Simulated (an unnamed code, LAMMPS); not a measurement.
# How settings change the result for liquid mixture of toluene and H2O at 300 K (108 atoms), part 2 of 3

Aim: see how far forces, energy, pressure and gap of liquid mixture of toluene and H2O at 300 K (108 atoms) move when the settings change, and what each change costs. A setting counts as converged where the r.m.s. difference of forces stays under 1 % of the r.m.s. force.

unnamed code; Kohn-Sham DFT, PBE+D4, PAW (set soft_2), plane waves.

The cell: 42 C, 60 H and 6 O. The network of contacts between molecules at the start is that of the classical potential that made the cell. The density was typed from a rule of thumb and may lie off the real one at this temperature. Only the Γ point is sampled, in a cell whose shortest periodic width is 11 Å.

So far. Step 3 (Plane-wave single point): The r.m.s. force component of 0.96 eV/Å and the pressure of 0.88 GPa set the scale for the differences below.

**4. Charge -1 (spin polarised)**

One electron is added with the atoms held, which probes the frontier levels; spin is allowed. Besides, the occupations change to fermi-dirac smearing of 0.025 eV.

Contents of input.yaml:

```yaml
crystal:
  lattice:
    - [10.72759, 0.0, 0.0]
    - [0.0, 10.72759, 0.0]
    - [0.0, 0.0, 10.72759]
  atoms:
    [... the 108 atom lines of step 3 ...]
total_charge: -1
kpoints:
  mp_grid: { grid: [1, 1, 1] }
hamiltonian:
  xc: pbe
  dispersion: d4
scf:
  occupations: { method: fermi_dirac, width: 0.025 }
  lower_state_search: "off"
output:
  forces: true
  stress: true
  populations: true
  dos:
    method: { smearing: { sigma: 0.1 } }
    de: 0.1
    projected: { site_lists: { C: [C], H: [H], O: [O] } }
  eigenvalues: true
  write_density: true
  write_potential: true
  volumetric_format: npy
magnetization:
  spin_polarized: true
```

Started as:

```
$ dft run input.yaml --threads 4 --pin off --max-ram 8192MiB --backend cpu --events-out ev --progress --plain --runs-dir out
```

Numbers of over 12 decimals in the logs are rounded to 6 here.

What it wrote:

```text
[...]
Crystal: 108 atoms, lattice volume = 1234.544 Å³
Basis set: ecut = 420 eV, 24111 PW (Γ), exchange–correlation on 144×144×144 points (8 copies of the dense FFT grid, shifted against one another)
Bands: 241, of which v1, the nominal top of the filled ones, is band 133 counted from 1 (132 counted from 0)
Symmetry: 1 space group operations
[...]
k-points: 1
[...]
SCF iter   1: F=—  HF=-14963.492751 eV  |F-HF|=—  |Δ(HF+E_count)|=         —  Δρ=5.34e-2 (↑5.34e-2 ↓5.34e-2)  dr2=1.66e2  dr2_m=0.00e0  M=0.000 μB ∫|m|=0.000 μB  β_m=0.30  ethr=3.10e-3  ⟨swp⟩=6.0  Hψ=1117  notcnv=0  defer=37
[...]
spin=Collinear: Resta preconditioning applied to the charge; magnetization (m = ρ↑ − ρ↓) channel mixes plain (no charge-response kernel on spin).
SCF iter   2: F=—  HF=-14925.413924 eV  |F-HF|=—  |Δ(HF+E_count)|=    3.81e1  Δρ=3.41e-2 (↑3.41e-2 ↓3.41e-2)  dr2=6.25e1  dr2_m=0.00e0  M=0.000 μB ∫|m|=0.000 μB  β_m=0.52  ethr=3.10e-3  ⟨swp⟩=3.0  Hψ=443  notcnv=0  defer=89
SCF iter   3: F=—  HF=-14904.902061 eV  |F-HF|=—  |Δ(HF+E_count)|=    2.05e1  Δρ=9.30e-3 (↑9.30e-3 ↓9.30e-3)  dr2=6.54e0  dr2_m=0.00e0  M=0.000 μB ∫|m|=0.000 μB  β_m=0.51  ethr=3.10e-3  ⟨swp⟩=3.0  Hψ=438  notcnv=0  defer=89
[...]
SCF iter  26: F=-14903.071768 eV  HF=-14903.071768 eV  |F-HF|=2.24e-10  |Δ(HF+E_count)|=  6.18e-10  Δρ=2.15e-7 (↑2.15e-7 ↓1.48e-7)  dr2=8.55e-10  dr2_m=3.13e-10  M=0.517 μB ∫|m|=0.571 μB  β_m=0.87  ethr=2.25e-12  ⟨swp⟩=5.0  Hψ=2007  notcnv=0
SCF iter  27: F=-14903.071768 eV  HF=-14903.071768 eV  |F-HF|=1.16e-9  |Δ(HF+E_count)|=   1.09e-9  Δρ=1.80e-7 (↑1.80e-7 ↓6.66e-8)  dr2=1.49e-9  dr2_m=1.09e-10  M=0.517 μB ∫|m|=0.571 μB  ethr=1.00e-12  ⟨swp⟩=5.0  Hψ=1968  notcnv=0
SCF 1 converged in 27 iterations: F = -14903.071768 eV  dr2 = 1.49e-9
[...]
SCF converged after 27 iterations
Magnetization: 0.5169 μB (132.7584 up, 132.2416 down)
Absolute magnetization: 0.5714 μB (∫|ρ↑−ρ↓|, with the PAW one-centre terms)
[...]
Per-site moments (μB) at R_I (Å): [(7.200137703719199e-5, 0.432792), (-0.000740854, 0.544355), (0.00303444, 0.454420), (0.0013821, 0.427744), (-0.000236591, 0.450148), [...]
Free energy (F): -14903.071768 eV
[...]
Internal energy: -14903.031455 eV  (E = F + TS)
E sigma→0 (E₀):  -14903.051611 eV
Entropy (-TS):   -0.040312 eV (-0.373 meV/atom)
Fermi energy:    2.873259 eV
[...]
Σ components = -14903.071768   (vs F -14903.071768, Δ=0.00e0)
--- Forces (eV/Å), atoms counted from 1 ---
  atom   1  C      0.34043185     1.98156398     0.09245170
  atom   2  C      1.36308805     3.20421160     3.17114243
  atom   3  C     -0.92042363    -2.29801464    -0.55455193
  atom   4  C     -1.25385775     0.75868160    -0.75565266
[...]
atom 108  H     -0.65024594    -0.69788442     0.44732907
  max |Σ_I F_I| component: 1.09e-5 eV/Å
--- Stress (GPa, compression-positive) ---
        1.260136      -0.372617       1.215130
       -0.372616       0.374519       0.097581
        1.215129       0.097579       0.986226
  P = ⅓ Tr σ = 0.8736 GPa (8.736 kbar)
--- Band table (eV) ---
[...]
--- Löwdin populations: 108 sites ---
  site symbol       q [e]    m [muB]
     0      C      4.4825     0.0005
     1      C      3.9285    -0.0018
     2      C      4.1514     0.0161
[...]
107      H      0.5982     0.0001
  spilling = 0.013109 (of n_electrons = 265.000000)
```

Elapsed: 41 s, on 4 threads of Arm Neoverse V2, shared host; peak memory 1.8 GiB.

The program notes that spin was on with no starting moments.

Keys that differ from the reference: magnetization.spin_polarized = true, scf.lower_state_search = "off", scf.occupations.method = "fermi_dirac" and total_charge = -1.

Forces differ from the reference by 94 meV/Å r.m.s., 9.7 % of their size. It took 3.6 times the reference's time (shared host, so rough). The charged cell sits on a uniform background, and 4 levels, counted over both spins, are partly filled, with a moment of 0.52 μB; smearing, self-interaction or a start without moments can each leave the charge so.

The run gave:

- free energy: -14903.0718 eV
- free energy per atom: -137.9914 eV/atom
- SCF cycles: 27
- pressure: 0.8736 GPa
- r.m.s. force component: 0.9579 eV/Å
- longest force: 4.71 eV/Å
- Fermi energy: 2.873 eV
- levels partly filled by over 2 per cent: 4
- total moment: 0.5169 μB
- absolute moment: 0.5714 μB
- spilling of the projection: 0.01311

Length of the force by element and coordination:

| element | coordination | atoms | mean length of the force (eV/Å) | spread | least | most |
| --- | --- | --- | --- | --- | --- | --- |
| C | all | 42 | 2.02 | 1.03 | 0.119 | 4.71 |
| C | 3 | 36 | 1.93 | 0.988 | 0.119 | 4.71 |
| C | 4 | 6 | 2.53 | 1.11 | 0.858 | 4.51 |
| H | all | 60 | 1.01 | 0.550 | 0.289 | 2.56 |
| O | all | 6 | 0.55 | 0.170 | 0.192 | 0.741 |

Löwdin charges by element and coordination (they lack the spilled electrons, 0.032 e an atom on average):

| element | coordination | atoms | mean charge (e) | spread | least | most |
| --- | --- | --- | --- | --- | --- | --- |
| C | all | 42 | -0.168 | 0.143 | -0.482 | 0.0715 |
| C | 3 | 36 | -0.118 | 0.0791 | -0.190 | 0.0715 |
| C | 4 | 6 | -0.469 | 0.0096 | -0.482 | -0.456 |
| H | all | 60 | 0.230 | 0.082 | 0.163 | 0.402 |
| O | all | 6 | -0.708 | 0.0176 | -0.735 | -0.686 |

States in the cell by windows of 1 eV, zero at the Fermi level; the larger projections on atomic orbitals stand beside the total:

| from (eV) | to (eV) | total up | total down | C p | H s | O p |
| --- | --- | --- | --- | --- | --- | --- |
| -10 | -9 | 15.9 | 15.8 | 21.5 | 7.2 | 0.1 |
| -9 | -8 | 15.4 | 15.4 | 20.0 | 6.6 | 3.0 |
| -8 | -7 | 15.3 | 15.3 | 19.4 | 5.4 | 4.6 |
| -7 | -6 | 13.3 | 13.3 | 17.5 | 5.8 | 2.8 |
| -6 | -5 | 6.6 | 6.4 | 2.3 | 0.2 | 10.3 |
| -5 | -4 | 11.5 | 11.9 | 21.6 | 0.6 | 1.1 |
| -4 | -1 | 0.0 | 0.0 | 0.0 | 0.0 | 0.0 |
| -1 | 0 | 1.3 | 0.8 | 1.4 | 0.3 | 0.0 |
| 0 | 1 | 12.0 | 12.4 | 19.6 | 2.2 | 0.1 |
| 1 | 2 | 6.5 | 6.5 | 1.5 | 5.2 | 0.3 |
| 2 | 3 | 11.0 | 11.0 | 2.9 | 7.3 | 0.4 |
| 3 | 4 | 13.1 | 12.9 | 5.8 | 6.9 | 0.3 |
| 4 | 5 | 16.4 | 16.5 | 8.1 | 7.0 | 0.5 |

Between -24 and -10 eV lie 108 more states.

The levels nearest the highest filled one (over half full), pooled over k-points and spins:

| level less the highest filled one (eV) | occupation |
| --- | --- |
| -4.31 | 1 |
| -4.30 | 1 |
| -4.28 | 1 |
| -4.16 | 1 |
| -4.13 | 1 |
| 0 | 0.681 |
| 0.0517 | 0.212 |
| 0.088 | 0.059 |
| 0.111 | 0.025 |
| 0.120 | 0.017 |
| 0.157 | 0.004 |
| 0.192 | 0.001 |

Spin density in the ac plane at fractional y = 0.301, with atoms of H and C and O within 0.2 Å of it.

Ten even steps from '0' (-0.13 × 1e-2 e/Å³) to '9' (1.25 × 1e-2 e/Å³), each cell a mean:
```
011111101100121111111000000000
111112113821222111110000000000
111123431111222111110000000000
111223442111122211110000000000
111122322111123321100000000000
111122221111135631000000011000
011111111000137830000001111110
011111100011112310000011112211
000110000137841001110011123321
010000001248941000000000001110
001100011122100000000000002221
100000000100001100000000123431
100000000000011100000001112221
100000000000111100000001111111
100000000000010000000000111111
000000000000000000000000011111
000000000000000000111110011110
000000000000000000123310011100
000000000000000000138831111000
000000011001111100015610110000
000000000011111111113310000001
000111111111111111122210111111
001111111111111111111100111110
011111110001111111111100011000
```
Columns run along a (10.7 Å), rows up along c (10.7 Å). Atoms in or near the plane, at fractional coordinates: H at (0.85, 0.58), H at (0.09, 0.61), H at (0.43, 0.53), H at (0.60, 0.69), C at (0.92, 0.13), C at (0.69, 0.17), O at (0.31, 0.95), H at (0.39, 0.93), H at (0.24, 0.89), H at (0.24, 0.11), H at (0.28, 0.25).

Valence density in the ac plane at fractional y = 0.301, with atoms of H and C and O within 0.2 Å of it. It is the smooth field of the valence electrons, not physical close to the nuclei.

Ten steps, logarithmic in the rise over the least value, from '0' (0.0 e/Å³) to '9' (5.9 e/Å³), each cell a mean:
```
000001368986420000010000000000
000001468987521001121000000000
000001467655420001221100000000
000001244322111111111000000000
000000011000111211110000000000
000000000000123443310000000000
111100000011235566631000000000
233210001123455666641000112212
456531011234565444320001244433
456631011235665321100002466544
344321011135775310000002466543
222110000123564200000001234322
000000001111222100000000011111
000000011110000000000000000000
000000112210000000000000000000
000000112210000000000000000000
000001233310000000011111000000
000012456520000001233332111111
100024677521000012456654433332
321124776420000024677776666665
531113676310000014666777677777
531012464210000012344455566666
321001233321000000112223344444
100000246763200000000011111221
```
Columns run along a (10.7 Å), rows up along c (10.7 Å). Atoms in or near the plane, at fractional coordinates: H at (0.85, 0.58), H at (0.09, 0.61), H at (0.43, 0.53), H at (0.60, 0.69), C at (0.92, 0.13), C at (0.69, 0.17), O at (0.31, 0.95), H at (0.39, 0.93), H at (0.24, 0.89), H at (0.24, 0.11), H at (0.28, 0.25).

**5. Functional LDA (no dispersion)**

LDA has no gradient correction and tends to overbind. Besides, the dispersion term is dropped.

This step: Kohn-Sham DFT, LDA, PAW (set soft_2), plane waves (unnamed code).

input.yaml, the sections that differ from step 4:

```yaml
hamiltonian:
  xc: lda
scf:
  occupations: { method: gaussian, width: 0.025 }
output:
  forces: true
  stress: true
  populations: true
  dos:
    method: { smearing: { sigma: 0.1 } }
    de: 0.1
    projected: { site_lists: { C: [C], H: [H], O: [O] } }
  eigenvalues: true
# crystal, kpoints: as in step 4
# total_charge: removed
# magnetization: removed
```

What it wrote:

```text
[...]
Crystal: 108 atoms, lattice volume = 1234.544 Å³
Basis set: ecut = 420 eV, 24111 PW (Γ)
Bands: 240, of which v1, the nominal top of the filled ones, is band 132 counted from 1 (131 counted from 0)
Symmetry: 1 space group operations
[...]
k-points: 1
[...]
SCF iter   1: F=—  HF=-14471.011195 eV  |F-HF|=—  |Δ(HF+E_count)|=         —  Δρ=7.50e-3  dr2=5.35e-1  ethr=1.77e-3  ⟨swp⟩=6.0  Hψ=1117  notcnv=0  defer=49
[...]
SCF iter   8: F=—  HF=-14470.822963 eV  |F-HF|=—  |Δ(HF+E_count)|=   1.59e-6  Δρ=8.15e-6  dr2=7.92e-7  ethr=1.34e-9  ⟨swp⟩=2.0  Hψ=273  notcnv=0  defer=97
SCF iter   9: F=-14470.822963 eV  HF=-14470.822963 eV  |F-HF|=5.48e-8  |Δ(HF+E_count)|=   4.02e-7  Δρ=2.14e-6  dr2=7.33e-8  ethr=3.79e-11  ⟨swp⟩=16.0  Hψ=1637  notcnv=0
SCF 1 converged in 9 iterations: F = -14470.822963 eV  dr2 = 7.33e-8
[...]
SCF converged after 9 iterations
Free energy (F): -14470.822963 eV
[...]
Internal energy: -14470.822963 eV  (E = F + TS)
E sigma→0 (E₀):  -14470.822963 eV
Fermi energy:    0.416417 eV
[...]
Σ components = -14470.822963   (vs F -14470.822963, Δ=0.00e0)
--- Forces (eV/Å), atoms counted from 1 ---
  atom   1  C      0.06184731     2.16181320    -0.42810360
  atom   2  C      1.27910670     3.10277518     3.20730623
  atom   3  C     -0.73805196    -1.56497046    -0.93553202
  atom   4  C     -0.95448709     1.13513968    -0.12876522
[...]
atom 108  H     -0.47444229    -0.44194938     0.41726316
  max |Σ_I F_I| component: 1.47e-4 eV/Å
--- Stress (GPa, compression-positive) ---
       -0.144427      -0.112527       0.835585
       -0.112527      -0.980113       0.193850
        0.835585       0.193850      -0.198131
  P = ⅓ Tr σ = -0.4409 GPa (-4.409 kbar)
--- Band table (eV) ---
[...]
--- Löwdin populations: 108 sites ---
  site symbol       q [e]
     0      C      4.5151
     1      C      3.9227
     2      C      4.1426
[...]
107      H      0.5935
  spilling = 0.011721 (of n_electrons = 264.000000)
```

The job ended after 8.4 s (4 threads; peak memory 1.1 GiB).

Keys that differ from the reference: hamiltonian.dispersion removed and hamiltonian.xc = "lda".

Forces differ from the reference by 226 meV/Å r.m.s., 24 % of their size; the pressure by -1.3 GPa and the gap by -0.13 eV.

**6. Support functions low**

The cell is solved in localised support functions.

This step: Kohn-Sham DFT, PBE+D4, PAW (set soft_2), localised support functions (low) (unnamed code).

Changes to input.yaml since step 5:

```diff
@@ -10,5 +10,8 @@
 hamiltonian:
-  xc: lda
+  xc: pbe
+  dispersion: d4
 scf:
   occupations: { method: gaussian, width: 0.025 }
+  eigensolver: { kind: { support_functions: { accuracy: low } } }
+  max_iter: 150
 output:
```

What it wrote:

```text
Warning: scf.eigensolver.kind.support_functions: disabling space-group detection — the functions' gradient is summed over unrotated k-points, so no spatial operation reduces the k-mesh or symmetrises the density; time reversal is kept, so that k and −k are solved as one point where they differ and the mesh holds both, and exact exchange and, on two spinor components, a DFT+U term hold to it where the run has them: [...]
settings of this run that can trade accuracy for cost: scf.eigensolver.kind.support_functions; scf.eigensolver.kind.support_functions.accuracy: low [...]
[...]
Crystal: 108 atoms, lattice volume = 1234.544 Å³
Basis set: ecut = 420 eV, 24111 PW (Γ), exchange–correlation on 150×150×150 points (8 copies of the dense FFT grid, shifted against one another)
Bands: 159, of which v1, the nominal top of the filled ones, is band 132 counted from 1 (131 counted from 0)
Symmetry: 1 space group operations
k-points: 1
[...]
SCF iter   1: F=—  HF=-14933.652979 eV  |F-HF|=—  |Δ(HF+E_count)|=         —  Δρ=1.07e-1  dr2=1.65e2  ethr=1.00e-1
[...]
SCF iter  10: F=—  HF=-14906.196648 eV  |F-HF|=—  |Δ(HF+E_count)|=   1.19e-3  Δρ=3.96e-5  dr2=3.70e-5  ethr=7.51e-8  κ⁻¹=7.6e-6(r=7)
SCF iter  11: F=-14906.198339 eV  HF=-14906.198341 eV  |F-HF|=1.54e-6  |Δ(HF+E_count)|=   1.69e-3  Δρ=2.21e-5  dr2=1.03e-5  ethr=1.40e-8
SCF 1 converged in 11 iterations: F = -14906.204791 eV  dr2 = 1.03e-5
[...]
output.dos: on the support functions the solved levels are converged up to 3.726 eV from the Fermi level, so that the curves end at 3.159 eV, below the run's highest bands: a larger scf.n_extra_bands or scf.max_iter (beside forces or a stress its default or more) can extend them
SCF converged after 11 iterations
Stability not checked: this state was not tested for a lower state beside it, because the mixer in use, unlike msr1, does not test its closes by its own steps (another_mixer; see scf.mixing.algorithm and scf.lower_state_search)
Free energy (F): -14906.204791 eV
[...]
Internal energy: -14906.204791 eV  (E = F + TS)
E sigma→0 (E₀):  -14906.204791 eV
Fermi energy:    0.718846 eV
[...]
Σ components = -14906.204791   (vs F -14906.204791, Δ=0.00e0)
--- Forces (eV/Å), atoms counted from 1 ---
  atom   1  C      0.35929265     1.97243832     0.09154597
  atom   2  C      1.34707703     3.14793150     3.22845931
  atom   3  C     -0.92203030    -2.16384981    -0.75213486
  atom   4  C     -1.24839013     0.67130763    -0.53416201
[...]
atom 108  H     -0.64682425    -0.69301382     0.43875027
  max |Σ_I F_I| component: 1.95e-3 eV/Å
--- Stress (GPa, compression-positive) ---
        1.227824      -0.268352       1.121671
       -0.268348       0.386756       0.148215
        1.121668       0.148213       0.939668
  P = ⅓ Tr σ = 0.8514 GPa (8.514 kbar)
--- Band table (eV) ---
[...]
--- Löwdin populations: 108 sites ---
  site symbol       q [e]
     0      C      4.4787
     1      C      3.9228
     2      C      4.1302
[...]
107      H      0.5951
  spilling = 0.012912 (of n_electrons = 264.000000)
[...]
```

It took 67 s on 4 threads; peak memory 2.2 GiB; 4.3 min of CPU time.

The program notes that the band table was not solved further than the SCF left it and it switched symmetry off.

Keys that differ from the reference: support_functions.accuracy = "low" and scf.max_iter = 150.

Forces differ from the reference by 6.8 meV/Å r.m.s., 0.71 % of their size, within a tolerance of 1 %; the energy by -3.8 meV/atom and the pressure by -0.030 GPa. It took 67 s and 11 cycles; the reference's time can't be set against it, since the two runs asked for unlike analyses.

**7. Dispersion off**

The dispersion term is taken out, to show its share in the forces. Such a term doesn't depend on the density, so the levels stay.

This step: Kohn-Sham DFT, PBE, PAW (set soft_2), plane waves (unnamed code).

Changes to input.yaml since step 6:

```diff
@@ -11,7 +11,4 @@
   xc: pbe
-  dispersion: d4
 scf:
   occupations: { method: gaussian, width: 0.025 }
-  eigensolver: { kind: { support_functions: { accuracy: low } } }
-  max_iter: 150
 output:
```

What it wrote:

```text
[...]
Crystal: 108 atoms, lattice volume = 1234.544 Å³
Basis set: ecut = 420 eV, 24111 PW (Γ), exchange–correlation on 144×144×144 points (8 copies of the dense FFT grid, shifted against one another)
Bands: 240, of which v1, the nominal top of the filled ones, is band 132 counted from 1 (131 counted from 0)
Symmetry: 1 space group operations
[...]
k-points: 1
[...]
SCF iter   1: F=—  HF=-14900.652607 eV  |F-HF|=—  |Δ(HF+E_count)|=         —  Δρ=3.11e-3  dr2=1.93e-1  ethr=1.77e-3  ⟨swp⟩=6.0  Hψ=1122  notcnv=0  defer=42
[...]
SCF iter   8: F=—  HF=-14900.621284 eV  |F-HF|=—  |Δ(HF+E_count)|=   5.46e-7  Δρ=5.44e-6  dr2=3.73e-7  ethr=5.23e-10  ⟨swp⟩=2.0  Hψ=270  notcnv=0  defer=97
SCF iter   9: F=-14900.621284 eV  HF=-14900.621284 eV  |F-HF|=3.06e-9  |Δ(HF+E_count)|=   1.06e-8  Δρ=1.38e-6  dr2=2.38e-8  ethr=3.79e-11  ⟨swp⟩=15.0  Hψ=1669  notcnv=0
SCF 1 converged in 9 iterations: F = -14900.621284 eV  dr2 = 2.38e-8
[...]
SCF converged after 9 iterations
Free energy (F): -14900.621284 eV
[...]
Internal energy: -14900.621284 eV  (E = F + TS)
E sigma→0 (E₀):  -14900.621284 eV
Fermi energy:    0.719159 eV
[...]
Σ components = -14900.621284   (vs F -14900.621284, Δ=0.00e0)
--- Forces (eV/Å), atoms counted from 1 ---
  atom   1  C      0.35917443     1.96412450     0.09324236
  atom   2  C      1.35149675     3.14350593     3.23361936
  atom   3  C     -0.91426594    -2.16206994    -0.75540242
  atom   4  C     -1.24213242     0.68342762    -0.53093783
[...]
atom 108  H     -0.63675295    -0.66641722     0.43625593
  max |Σ_I F_I| component: 2.96e-5 eV/Å
--- Stress (GPa, compression-positive) ---
        1.901273      -0.274233       1.123455
       -0.274231       1.072559       0.155891
        1.123453       0.155888       1.618041
  P = ⅓ Tr σ = 1.5306 GPa (15.306 kbar)
--- Band table (eV) ---
[...]
--- Löwdin populations: 108 sites ---
  site symbol       q [e]
     0      C      4.4789
     1      C      3.9227
     2      C      4.1303
[...]
107      H      0.5949
  spilling = 0.012909 (of n_electrons = 264.000000)
```

The job ended after 8.7 s (4 threads; peak memory 1.2 GiB).

Forces differ from the reference by 5.3 meV/Å r.m.s., 0.55 % of their size; the pressure by +0.65 GPa.

**8. The ladder side by side**

Differences are against the plane-wave reference (Kohn-Sham DFT, PBE+D4, PAW (set soft_2), plane waves), whose r.m.s. force component is 0.962 eV/Å. Energies are set beside the reference only for runs with its functional, potentials and electron count. Times are for 4 threads of Arm Neoverse V2, shared host. The reference's time includes grids, which some other runs skip.

| run | Δ force, r.m.s. (meV/Å) | share of r.m.s. force (%) | Δ energy (meV/atom) | Δ pressure (GPa) | Δ gap (eV) | cycles | time | host memory (GiB) |
| --- | --- | --- | --- | --- | --- | --- | --- | --- |
| reference | - | - | - | - | - | 9 | 11 s | 1.2 |
| charge -1 (spin polarised) | 93.6 | 9.73 | - | - | - | 27 | 41 s | 1.8 |
| functional LDA (no dispersion) | 226 | 23.5 | - | -1.32 | -0.126 | 9 | 8.4 s | 1.1 |
| support functions low | 6.84 | 0.711 | -3.79 | -0.0301 | 5.0e-4 | 11 | 67 s | 2.2 |
| dispersion off | 5.32 | 0.553 | - | 0.649 | 0 | 9 | 8.7 s | 1.2 |

[end of part 2 of 3]

[Logs are printed without paths, hosts, clocks, repeated set-up lines and the standing remarks that a program may print on its own settings, such as how far it seeks lower states.]

[Hosts, paths, dates, database ids (printed as entryN), source tags and the programs' standing remarks are cut or masked in the printed files.]
